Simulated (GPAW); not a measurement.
An input for GPAW 26.7.0 (BiP (buckled honeycomb monolayer)):

```python
import json
import numpy as np
from gpaw.mpi import world
from gpaw.response.g0w0 import G0W0

gw = G0W0('full.gpw',
    filename='gw',
    kpts=[0],
    bands=(8, 12),
    ecut=24,
    nbands=43,
    truncation='2D',
    integrate_gamma='sphere',
    q0_correction=True,
    frequencies={'type': 'nonlinear', 'domega0': 0.15, 'omega2': 15.0},
    eta=0.1,
    nblocksmax=True)
gw.calculate()
res = {mode: {k: v for k, v in r.items() if k != 'sigma_eskwn'}
       for mode, r in gw.all_results.items()}

if world.rank == 0:
    with open('result.json', 'w') as f:
        json.dump(res, f, default=lambda x: x.tolist())
```

```sh
mpirun -n 4 gpaw python run.py
```

The stored states that it reads are on a 6×6×1 mesh. The cell holds 2 atoms: 1 P and 1 Bi. Cell: a = 3.879 Å, b = 3.879 Å, c = 12.400 Å, α = 90.0°, β = 90.0°, γ = 120.0°. Vacuum lies along c.

**Question.** Estimate wall time and host memory on 4 MPI ranks of Arm Neoverse V1, shared host.

It took 15 s; on shared hardware allow 7.7 s to 31 s. Peak host memory was 1.1 GiB.

The screening grows as filled bands × empty bands × pairs of k points, times the square of the screening basis for the matrix.

[Paths, hosts, dates, memory and timing lines, banners, echoed tables and standing remarks are left out of the program output.]

[Logs are printed without paths, hosts, clocks, repeated set-up lines and the standing remarks that a program may print on its own settings, such as how far it seeks lower states.]

[Runs of the session that timed out or met a known fault of the program may be left out.]

[Hosts, paths, dates, database ids (printed as entryN), source tags and the programs' standing remarks are cut or masked in the printed files.]
